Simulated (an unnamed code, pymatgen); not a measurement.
## Rb3N: how the pattern answers P in place of N

Space group Fm-3m (no. 225), a = 7.6122 Å.

| site | atom | x | y | z |
| --- | --- | --- | --- | --- |
| 4b | Rb | 1/2 | 0 | 0 |
| 8c | Rb | 1/4 | 3/4 | 3/4 |
| 4a | N | 0 | 0 | 0 |

A made-up structure: cell and coordinates come from a r2SCAN relaxation of a made-up starting structure.

Simulated with pymatgen: kinematic powder X-ray diffraction, neutral independent atoms without anomalous dispersion, Lorentz-polarisation factor of an unpolarised beam without monochromator; no thermal factor.

Radiation: Cu Kα (mean) X-rays, λ = 1.54184 Å; lines of intensity 1 or more. Sites are counted in the order of the table. The series: P in place of N, at the fixed cell. At x = 0.5 the mixed sites hold 0.5 N, 0.5 P (multiplicity 4), and the other members scale with x.

Line positions don't change along the series; relative intensities do. Lines of equal d are named together, the strongest family first.

| 2θ (°) | hkl | x = 0 | 0.05 | 0.2 | 0.5 |
| --- | --- | --- | --- | --- | --- |
| 20.20 | 111 | 16.0 | 15.5 | 14.1 | 11.6 |
| 23.37 | 200 | 8.5 | 8.3 | 7.5 | 6.2 |
| 33.29 | 220 | 100.0 | 100.0 | 100.0 | 100.0 |
| 39.25 | 311 | 9.1 | 8.8 | 8.1 | 6.7 |
| 41.08 | 222 | 2.7 | 2.6 | 2.4 | 2.0 |
| 47.80 | 400 | 17.3 | 17.3 | 17.4 | 17.4 |
| 52.39 | 331 | 4.0 | 3.9 | 3.6 | 2.9 |
| 53.86 | 420 | 3.7 | 3.6 | 3.3 | 2.7 |
| 59.49 | 422 | 35.4 | 35.5 | 35.5 | 35.7 |
| 63.50 | 511+333 | 3.1 | 3.0 | 2.7 | 2.2 |
| 69.91 | 440 | 10.9 | 10.9 | 10.9 | 11.0 |
| 73.62 | 531 | 3.1 | 3.0 | 2.7 | 2.2 |
| 74.84 | 442+600 | 1.9 | 1.8 | 1.6 | 1.3 |
| 79.66 | 620 | 15.2 | 15.3 | 15.3 | 15.4 |
| 83.23 | 533 | 1.1 | 1.1 | <1 | <1 |
| 84.41 | 622 | 1.1 | 1.1 | <1 | <1 |
| 89.12 | 444 | 4.0 | 4.0 | 4.0 | 4.0 |
| 92.65 | 551+711 | 1.9 | 1.8 | 1.6 | 1.3 |
| 98.55 | 642 | 20.5 | 20.5 | 20.6 | 20.9 |

Among lines that reach an intensity of 2 and stay in both lists, at x = 0.5 111 falls most (16.0 to 11.6). Each list is scaled to its own strongest line, so a change of that line moves all others; ratios of lines are what counts.

The contrast between N and P is 8 electrons for X-rays and 4.23 fm for neutrons (9.36 and 5.13 fm).

The same ends with neutrons of λ = 1.494 Å (no thermal factor), 2θ from 0° to 115°, the lines of either list (24 at most); a dash means under 0.5:

| 2θ (°) | hkl | x = 0 | 0.5 |
| --- | --- | --- | --- |
| 19.57 | 111 | 0.9 | - |
| 22.64 | 200 | 0.5 | - |
| 32.23 | 220 | 100.0 | 100.0 |
| 37.99 | 311 | 0.8 | - |
| 46.22 | 400 | 26.1 | 26.1 |
| 57.47 | 422 | 73.0 | 73.0 |
| 67.44 | 440 | 28.9 | 28.9 |
| 70.98 | 531 | 0.6 | - |
| 76.73 | 620 | 49.0 | 49.0 |
| 85.67 | 444 | 14.6 | 14.6 |
| 94.51 | 642 | 80.9 | 80.9 |
| 97.84 | 731+553 | 0.7 | - |
| 103.45 | 800 | 9.7 | 9.7 |
| 112.75 | 822+660 | 57.8 | 57.8 |

Measured cost of this study's runs, whether or not they are used above (Rb3N), all on 4 threads of Arm Neoverse V1, shared host:

| program | run | level | atoms | k-mesh | cutoff | runs | wall time |
| --- | --- | --- | --- | --- | --- | --- | --- |
| pymatgen | X-ray powder pattern | – | – | – | – | 4 | 1.4 to 1.5 s each |
| pymatgen | neutron powder pattern | – | – | – | – | 2 | 1.4 s each |
| unnamed code | cell relaxation | r2SCAN | 4 | 6×6×6 | 500 eV | 1 | 11 s |

[A formula made up here can match a known compound.]
